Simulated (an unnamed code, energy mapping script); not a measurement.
**MnSe in the NiAs structure: exchange couplings from total energies**

How strongly do the moments of MnSe in the NiAs structure couple under r²SCAN? The plan is to run several orders and fit a Heisenberg model.

Program: the unnamed code. Level of theory: r²SCAN; plane waves, collinear spin, no spin–orbit coupling. Results are calculated unless marked as measured.

In doubt: warnings of the run leave room for a lower electronic state (step 2), so energies may not be the lowest and differences between runs may mislead.

**1. Set-up**

It takes space group P6_3/mmc (No. 194, hexagonal). Conventional cell: a = 3.918 Å, b = 3.918 Å, c = 6.491 Å, α = 90.00°, β = 90.00°, γ = 120.00°. Nearest to Mn lie 6 Se at 2.78 Å. Se has 6 Mn at 2.78 Å nearest. NiAs prototype, lattice guessed from radii. Farther neighbours and most contacts between anions are not listed.

This cell was built for the study (NiAs prototype, lattice guessed from radii), not taken from an experiment; the compound need not form in this structure.

The cell was relaxed beforehand in the unnamed code under PBE with U = 3.2 eV on Mn d, ortho-atomic projectors, from parallel moments.

The meta-GGA has less self-interaction than a GGA and tends to give larger moments than a GGA does.

**2. Order 1: parallel, cell A of 4 atoms**

The parallel order is the zero of energy for this cell and mesh.

The input, input.yaml:

```yaml
crystal:
  lattice:
    - [3.918036752, -2.9566e-05, 0.0]
    - [-1.958992771, 3.393134143, 0.0]
    - [0.0, 0.0, 6.491228561]
  atoms:
    - { symbol: Mn, position: [0.0, 0.0, 0.0], spin: 4.5 }
    - { symbol: Mn, position: [0.0, 0.0, 0.5], spin: 4.5 }
    - { symbol: Se, position: [0.333333333, 0.666666667, 0.25] }
    - { symbol: Se, position: [0.666666667, 0.333333333, 0.75] }
magnetization:
  spin_polarized: true
kpoints:
  mp_grid: { grid: [6, 6, 3] }
hamiltonian:
  xc: r2scan
scf:
  occupations: { method: fermi_dirac, width: 0.05 }
output:
  eigenvalues: true
```

Launch:

```console
$ dft run input.yaml --threads 4 --pin off --max-ram 8192MiB --backend cpu --events-out ev --progress --plain --runs-dir out
```

Numbers of over 12 decimals in the logs are rounded to 6 here.

Log:

```text
Engine: dft, aarch64-unknown-linux-gnu
Pseudopotentials: kind: paw
Pseudopotential: Mn, paw, valence charge 15, recommended cutoff 500 eV (meta_gga), Mn.paw
Pseudopotential: Se, paw, valence charge 16, recommended cutoff 500 eV (meta_gga), Se.paw
Functional definition: r2SCAN
  parameter k0 = 0.174
  parameter k1 = 0.065
  parameter a1 = 4.9479
  exchange = r2scan_x(k0 = k0, k1 = k1, a1 = a1)
  correlation = r2scan_c
Crystal: 4 atoms, lattice volume = 86.297 Å³
Basis set: ecut = 500 eV, 2189 PW (Γ), exchange–correlation on 120×120×192 points (64 copies of the dense FFT grid, shifted against one another)
Bands: 43, of which v1, the nominal top of the filled ones, is band 31 counted from 1 (30 counted from 0)
Symmetry: 24 space group operations
Space group: P63/mmc (ITA 194), of the structure as read, at distance tolerance 4.4e-5 Å
Magnetic group: BNS 194.263 (UNI 1493), of the structure as read, at distance tolerance 4.4e-5 Å
k-points: 14 of 108
Non-local potential: Mn, projectors of the file, l = 0: 3, l = 1: 2, l = 2: 3, l = 3: 1
Non-local potential: Se, projectors of the file, l = 0: 2, l = 1: 2, l = 2: 3, l = 3: 1
PAW form: soft (Blöchl's): semilocal exchange-correlation on the pseudo side does not see the compensation charge
PAW frozen core: Mn, regenerated for the run's functional (the file was generated under x = pbe(κ = 0.804, μ = 0.219515), c = pbe(β = 0.066725))
PAW frozen core: Se, regenerated for the run's functional (the file was generated under x = pbe(κ = 0.804, μ = 0.219515), c = pbe(β = 0.066725))
PAW one-centre angular grid: Mn, 590 points (default); XC on 160 Gauss nodes
PAW one-centre angular grid: Se, 590 points (default); XC on 160 Gauss nodes
Initial density: superposition of atomic densities (chi_scale 0.1, normalization cell, long waves kept (reshape's long-wave potential 0.00 eV rms))
Starting moments: Σ|m| = 9 μB on 2 of 4 sites
Initial wavefunctions: pseudopotential atomic-orbital guess
Functional: x = r2scan, c = r2scan; τ floored in thin density (d = 2e-4 eV/Å³)
SCF iter   1: F=—  HF=-18769.130913 eV  |F-HF|=—  |Δ(HF+E_count)|=         —  Δρ=8.49e-2 (↑8.49e-2 ↓4.57e-2)  dr2=1.43e1  dr2_τ=2.49e-2  dr2_m=4.06e-1  M=9.220 μB ∫|m|=9.231 μB  β_m=1.00  ethr=3.10e-3  ⟨swp⟩=5.6  Hψ=4079  notcnv=0  defer=2
Mixer restart at iter 1: flushing history
preconditioner: auto → Kerker (q_TF=auto, 2.582 Å⁻¹)  [metal: Δε(μ)=0.078 eV  Ē_g=9.305 eV  σ=0.050 eV  W_gap=0.37  n_scr=22 (ndim 8)  ℏωp=20.4 eV  f_vac=0.000  D(μ)=2.60/eV (n_scr^D=22)]
spin=Collinear: Kerker preconditioning applied to the charge; magnetization (m = ρ↑ − ρ↓) channel mixes plain (no charge-response kernel on spin).
SCF iter   2: F=—  HF=-18767.877727 eV  |F-HF|=—  |Δ(HF+E_count)|=    1.25e0  Δρ=3.29e-2 (↑3.29e-2 ↓3.10e-2)  dr2=4.12e0  dr2_τ=4.09e-2  dr2_m=1.06e-2  M=9.599 μB ∫|m|=9.619 μB  β_m=1.00  ethr=3.10e-3  ⟨swp⟩=3.1  Hψ=2668  notcnv=0  defer=91  κ⁻¹=1.0e0(r=1)
SCF iter   3: F=—  HF=-18767.533102 eV  |F-HF|=—  |Δ(HF+E_count)|=   3.45e-1  Δρ=1.13e-2 (↑1.13e-2 ↓1.08e-2)  dr2=3.58e-1  dr2_τ=2.32e-3  dr2_m=8.65e-3  M=9.881 μB ∫|m|=9.906 μB  β_m=1.00  ethr=3.10e-3  ⟨swp⟩=2.6  Hψ=2030  notcnv=0  defer=96  κ⁻¹=2.9e-2(r=2)
SCF iter   4: F=—  HF=-18767.486256 eV  |F-HF|=—  |Δ(HF+E_count)|=   4.68e-2  Δρ=8.89e-3 (↑6.89e-3 ↓8.89e-3)  dr2=1.10e-1  dr2_τ=2.32e-3  dr2_m=4.73e-3  M=9.966 μB ∫|m|=9.988 μB  β_m=1.00  ethr=5.78e-4  ⟨swp⟩=2.3  Hψ=1826  notcnv=0  defer=96  κ⁻¹=4.5e-3(r=3)
SCF iter   5: F=—  HF=-18767.481637 eV  |F-HF|=—  |Δ(HF+E_count)|=         —  Δρ=3.85e-3 (↑3.85e-3 ↓3.65e-3)  dr2=3.96e-2  dr2_τ=3.55e-4  dr2_m=4.90e-4  M=9.980 μB ∫|m|=10.000 μB  β_m=1.00  ethr=1.77e-4  ⟨swp⟩=2.6  Hψ=1933  notcnv=0  defer=96
Mixer restart at iter 5: flushing history
SCF iter   6: F=—  HF=-18767.507005 eV  |F-HF|=—  |Δ(HF+E_count)|=   2.54e-2  Δρ=3.14e-3 (↑2.94e-3 ↓3.14e-3)  dr2=2.45e-2  dr2_τ=1.92e-4  dr2_m=7.85e-5  M=9.986 μB ∫|m|=10.005 μB  β_m=1.00  ethr=6.39e-5  ⟨swp⟩=2.0  Hψ=1442  notcnv=0  defer=96  κ⁻¹=1.0e0(r=1)
SCF iter   7: F=—  HF=-18767.542941 eV  |F-HF|=—  |Δ(HF+E_count)|=   3.59e-2  Δρ=2.04e-3 (↑1.77e-3 ↓2.04e-3)  dr2=1.06e-2  dr2_τ=9.05e-5  dr2_m=3.56e-5  M=9.994 μB ∫|m|=10.012 μB  β_m=1.00  ethr=3.96e-5  ⟨swp⟩=2.0  Hψ=1834  notcnv=0  defer=96  κ⁻¹=7.5e-2(r=2)
SCF iter   8: F=—  HF=-18767.556283 eV  |F-HF|=—  |Δ(HF+E_count)|=   1.33e-2  Δρ=1.26e-3 (↑1.08e-3 ↓1.26e-3)  dr2=5.92e-3  dr2_τ=2.28e-5  dr2_m=2.27e-5  M=9.996 μB ∫|m|=10.014 μB  β_m=1.00  ethr=1.72e-5  ⟨swp⟩=2.0  Hψ=1574  notcnv=0  defer=96  κ⁻¹=3.0e-2(r=3)
SCF iter   9: F=—  HF=-18767.559479 eV  |F-HF|=—  |Δ(HF+E_count)|=   3.20e-3  Δρ=5.52e-4 (↑5.36e-4 ↓5.52e-4)  dr2=9.55e-4  dr2_τ=1.29e-5  dr2_m=4.89e-6  M=9.997 μB ∫|m|=10.014 μB  β_m=1.00  ethr=9.54e-6  ⟨swp⟩=2.0  Hψ=1801  notcnv=0  defer=96  κ⁻¹=1.2e-3(r=4)
SCF iter  10: F=—  HF=-18767.559356 eV  |F-HF|=—  |Δ(HF+E_count)|=   1.23e-4  Δρ=2.78e-4 (↑2.16e-4 ↓2.78e-4)  dr2=8.91e-5  dr2_τ=1.68e-6  dr2_m=1.85e-5  M=9.997 μB ∫|m|=10.015 μB  β_m=1.00  ethr=1.54e-6  ⟨swp⟩=2.0  Hψ=2216  notcnv=0  defer=96  κ⁻¹=1.6e-4(r=5)
SCF iter  11: F=—  HF=-18767.559525 eV  |F-HF|=—  |Δ(HF+E_count)|=   1.69e-4  Δρ=1.45e-4 (↑1.45e-4 ↓1.13e-4)  dr2=3.39e-5  dr2_τ=2.36e-7  dr2_m=7.96e-7  M=9.997 μB ∫|m|=10.014 μB  β_m=1.00  ethr=1.44e-7  ⟨swp⟩=2.0  Hψ=1461  notcnv=0  defer=96  κ⁻¹=1.1e-4(r=6)
SCF iter  12: F=—  HF=-18767.559679 eV  |F-HF|=—  |Δ(HF+E_count)|=   1.54e-4  Δρ=8.69e-5 (↑6.90e-5 ↓8.69e-5)  dr2=1.53e-5  dr2_τ=4.15e-8  dr2_m=2.87e-7  M=9.997 μB ∫|m|=10.014 μB  β_m=1.00  ethr=5.46e-8  ⟨swp⟩=2.6  Hψ=1953  notcnv=0  defer=96  κ⁻¹=9.9e-5(r=7)
SCF iter  13: F=—  HF=-18767.559738 eV  |F-HF|=—  |Δ(HF+E_count)|=   5.91e-5  Δρ=4.88e-5 (↑4.54e-5 ↓4.88e-5)  dr2=5.04e-6  dr2_τ=7.75e-8  dr2_m=1.86e-7  M=9.997 μB ∫|m|=10.014 μB  β_m=1.00  ethr=2.47e-8  ⟨swp⟩=2.0  Hψ=2072  notcnv=0  defer=96  κ⁻¹=2.4e-5(r=8)
SCF iter  14: F=—  HF=-18767.559739 eV  |F-HF|=—  |Δ(HF+E_count)|=   1.23e-6  Δρ=2.63e-5 (↑2.25e-5 ↓2.63e-5)  dr2=1.18e-6  dr2_τ=3.32e-8  dr2_m=5.06e-8  M=9.997 μB ∫|m|=10.014 μB  β_m=1.00  ethr=8.12e-9  ⟨swp⟩=2.0  Hψ=2072  notcnv=0  defer=96  κ⁻¹=1.2e-5(r=8)
SCF iter  15: F=—  HF=-18767.559741 eV  |F-HF|=—  |Δ(HF+E_count)|=   1.68e-6  Δρ=1.10e-5 (↑1.10e-5 ↓1.02e-5)  dr2=2.31e-7  dr2_τ=3.56e-9  dr2_m=1.07e-8  M=9.997 μB ∫|m|=10.014 μB  β_m=1.00  ethr=1.90e-9  ⟨swp⟩=2.0  Hψ=2076  notcnv=0  defer=96  κ⁻¹=3.5e-6(r=8)
SCF iter  16: F=—  HF=-18767.559741 eV  |F-HF|=—  |Δ(HF+E_count)|=   7.13e-8  Δρ=8.21e-6 (↑8.21e-6 ↓4.63e-6)  dr2=7.22e-8  dr2_τ=1.04e-9  dr2_m=5.54e-9  M=9.997 μB ∫|m|=10.014 μB  β_m=1.00  ethr=3.72e-10  ⟨swp⟩=2.0  Hψ=1701  notcnv=0  defer=96  κ⁻¹=3.5e-6(r=8)
SCF iter  17: F=-18767.559741 eV  HF=-18767.559741 eV  |F-HF|=8.69e-9  |Δ(HF+E_count)|=   8.77e-9  Δρ=2.68e-6 (↑2.68e-6 ↓2.14e-6)  dr2=1.09e-8  dr2_τ=3.13e-10  dr2_m=6.45e-10  M=9.997 μB ∫|m|=10.014 μB  ethr=1.16e-10  ⟨swp⟩=6.6  Hψ=4912  notcnv=0
SCF 1 converged in 17 iterations: F = -18767.559741 eV  dr2 = 1.09e-8
  greatest PAW one-centre occupation: 1.006 electrons in one spin orbital (limit 2), on the Mn atom at site 0 (counted from 0), in its partial waves of l = 1
WARN: an SCF from antiferromagnetic starting moments (-4.54, 4.54, 0.00, 0.00 Bohr magnetons, atom by atom) was not made, by what the run has read of turns of its moments that order reads lower: the deck asks for what bars it, or types moments that do (magnetization.spin_polarized, in the input reference, names some of the keys), or the run goes by scf.lower_state_search: light, the default, which as a rule tries one only behind a close that has lost an order of both signs, or on which an open d or half-filled 4f shell of a PAW file has lost a moment that was set nearer to Hund's than to what is left; [rest of the remark cut]
this state was not tested for a lower state beside it, because the mixer in use, unlike msr1, does not test its closes by its own steps (another_mixer; see scf.mixing.algorithm and scf.lower_state_search)
SCF converged after 17 iterations
Magnetization: 9.9966 μB (35.9983 up, 26.0017 down)
Absolute magnetization: 9.9977 μB (∫|ρ↑−ρ↓|, with the PAW one-centre terms)
Spin contamination: 0.0250 ħ² per cell (⟨S²⟩ above its minimum at these occupations)
Per-site moments (μB) at R_I (Å): [(4.552537, 1.148389), (4.552537, 1.148389), (0.151347, 1.148389), (0.151347, 1.148389)]
Free energy (F): -18767.559741 eV
Harris-Foulkes:  -18767.559741 eV  (|F-HF|=8.69e-9)
Internal energy: -18767.558923 eV  (E = F + TS)
E sigma→0 (E₀):  -18767.559332 eV
Entropy (-TS):   -0.000817 eV (-0.204 meV/atom)
Fermi energy:    10.051594 eV
--- Per-component energies (eV) ---
  E_band       = -1418.085965
  E_kinetic    = 832.952503
  E_local      = -9155.391244  (includes V_loc(G=0)·N_el)
  E_nonlocal   = -678.527530
  E_hartree    = 4159.328087
  E_xc         = -409.436812
  E_vxc        = -523.944833  (∫ρ·V_xc dr)
  E_paw        = -6488.773624  (= ΣΔE_a)
  E_vpaw       = -243.443320  (= ΣTr[D̂ρ^β])
  E_aug_tail   = -0.000432  (compensation charges beyond the density's cutoff)
  E_vtau       = 31.617047  (kinetic-family band-sum trace: ∫τ·v_τ [+ j·A + Jᵃ·Aᵃ] dr)
  E_ewald      = -7023.614244
  E_core_change = -4.095627  (= ΣΔE_core)
  E_smearing   = -0.000817  (= −TS)
  E_closure    = 0.000000  (closes the sum)
  Σ components = -18767.559741   (vs F -18767.559741, Δ=0.00e0)
--- Band table (eV; the first three rows and the last of 28) ---
  k-point 0 ↑: bands = [... 27 lower, 5.9209, 6.2754, 6.2754, 6.9239, 8.3869, 8.4456, 8.4456, 9.8579, ... 8 higher]
  k-point 1 ↑: bands = [... 27 lower, 5.9463, 6.1189, 6.1189, 6.7007, 6.9753, 8.9102, 8.9102, 9.5896, ... 8 higher]
  k-point 2 ↑: bands = [... 27 lower, 5.9905, 6.1989, 6.2677, 6.9029, 7.1490, 8.1405, 8.7091, 8.7718, ... 8 higher]
  k-point 13 ↓: bands = [... 27 lower, 11.5142, 11.5945, 11.9499, 11.9577, 11.9577, 12.2985, 12.2985, 13.1720, ... 8 higher]
```

The job ended after 5.8 s (4 threads of Arm Neoverse V2, shared host; peak memory 0.64 GiB).

Spin moment in the sphere by atom:

```
atom  spin moment in the sphere (μB)
 Mn1                            4.55
 Mn2                            4.55
 Se3                            0.15
 Se4                            0.15
```

The run ends ferromagnetic.

**3. Compensated +− start in cell A (4 atoms)**

This order reverses 2 of the 2 neighbours at 3.25 Å and 0 of the 6 neighbours at 3.92 Å, counted for an average magnetic atom.

input.yaml: that of step 2 with these lines changed.

```diff
@@ -7,3 +7,3 @@
     - { symbol: Mn, position: [0.0, 0.0, 0.0], spin: 4.5 }
-    - { symbol: Mn, position: [0.0, 0.0, 0.5], spin: 4.5 }
+    - { symbol: Mn, position: [0.0, 0.0, 0.5], spin: -4.5 }
     - { symbol: Se, position: [0.333333333, 0.666666667, 0.25] }
```

Log:

```text
[...]
Crystal: 4 atoms, lattice volume = 86.297 Å³
Basis set: ecut = 500 eV, 2189 PW (Γ), exchange–correlation on 120×120×192 points (64 copies of the dense FFT grid, shifted against one another)
Bands: 43, of which v1, the nominal top of the filled ones, is band 31 counted from 1 (30 counted from 0)
Symmetry: 12 space group operations
[...]
k-points: 17 of 108
[...]
Starting moments: Σ|m| = 9 μB on 2 of 4 sites
Starting magnetic order: altermagnet, g-wave, bulk spin-momentum locking; spin-degenerate planes through Γ normal to [0 0 1], [1 -1 0], [1 2 0], [2 1 0] of the run's lattice
[...]
SCF iter   1: F=—  HF=-18769.404202 eV  |F-HF|=—  |Δ(HF+E_count)|=         —  Δρ=6.84e-2 (↑6.84e-2 ↓6.84e-2)  dr2=1.43e1  dr2_τ=2.53e-2  dr2_m=3.99e-1  M=-0.000 μB ∫|m|=8.835 μB  β_m=0.30  ethr=3.10e-3  ⟨swp⟩=4.7  Hψ=4939  notcnv=0  defer=7
[...]
spin=Collinear: Resta preconditioning applied to the charge; magnetization (m = ρ↑ − ρ↓) channel mixes plain (no charge-response kernel on spin).
SCF iter   2: F=—  HF=-18768.056793 eV  |F-HF|=—  |Δ(HF+E_count)|=    1.35e0  Δρ=3.07e-2 (↑3.07e-2 ↓3.07e-2)  dr2=2.88e0  dr2_τ=3.24e-2  dr2_m=1.68e-1  M=-0.000 μB ∫|m|=9.088 μB  β_m=0.30  ethr=3.10e-3  ⟨swp⟩=3.0  Hψ=3320  notcnv=0  defer=106  κ⁻¹=1.0e0(r=1)
[...]
SCF iter  15: F=-18767.823213 eV  HF=-18767.823213 eV  |F-HF|=4.64e-9  |Δ(HF+E_count)|=   5.17e-8  Δρ=1.03e-6 (↑1.03e-6 ↓1.03e-6)  dr2=2.76e-9  dr2_τ=2.56e-11  dr2_m=1.13e-10  M=0.000 μB ∫|m|=9.330 μB  ethr=9.77e-11  ⟨swp⟩=3.0  Hψ=2870  notcnv=0
SCF 1 converged in 15 iterations: F = -18767.823213 eV  dr2 = 2.76e-9
[...]
SCF converged after 15 iterations
Magnetization: 0.0000 μB (31.0000 up, 31.0000 down)
Absolute magnetization: 9.3345 μB (∫|ρ↑−ρ↓|, with the PAW one-centre terms)
[...]
Per-site moments (μB) at R_I (Å): [(4.435706, 1.148389), (-4.435706, 1.148389), (-8.079039807366822e-10, 1.148389), (-8.079039953539692e-10, 1.148389)]
Free energy (F): -18767.823213 eV
[...]
Internal energy: -18767.823213 eV  (E = F + TS)
E sigma→0 (E₀):  -18767.823213 eV
Entropy (-TS):   -0.000000 eV (-0.000 meV/atom)
Fermi energy:    10.023812 eV
[...]
--- Band table (eV; the first three rows and the last of 34) ---
  k-point 0 ↑: bands = [... 27 lower, 8.4233, 8.4636, 8.5236, 8.5236, 11.5237, 11.6182, 11.6182, 11.7388, ... 8 higher]
  k-point 1 ↑: bands = [... 27 lower, 7.7711, 7.7711, 9.2424, 9.2424, 11.3131, 11.5597, 11.5597, 12.5310, ... 8 higher]
  k-point 2 ↑: bands = [... 27 lower, 7.4826, 7.9835, 8.6276, 8.8733, 11.4419, 11.7857, 11.8086, 12.2240, ... 8 higher]
  k-point 16 ↓: bands = [... 27 lower, 6.6594, 6.6594, 8.2930, 8.2930, 11.7053, 11.9190, 11.9190, 12.5495, ... 8 higher]
```

The job ended after 6.4 s (4 threads; peak memory 0.68 GiB; 24 s of CPU time).

Spin moment in the sphere by atom:

```csv
atom,spin moment in the sphere (μB)
Mn1,4.44
Mn2,-4.44
Se3,0.00
Se4,0.00
```

The run ends antiferromagnetic, 131.94 meV a magnetic atom below the parallel order of its cell.

(Continued in part 2 of 2.)

[Logs and program files are shortened in this print: banners, set-up blocks, solver, clock and traceback lines can be left out without a mark of their own.]

[Logs are printed without paths, hosts, clocks, repeated set-up lines and the standing remarks that a program may print on its own settings, such as how far it seeks lower states.]

[Hosts, paths, dates, database ids (printed as entryN), source tags and the programs' standing remarks are cut or masked in the printed files.]

[Where a cell is said to come from a database of computed structures, the database is the Materials Project.]
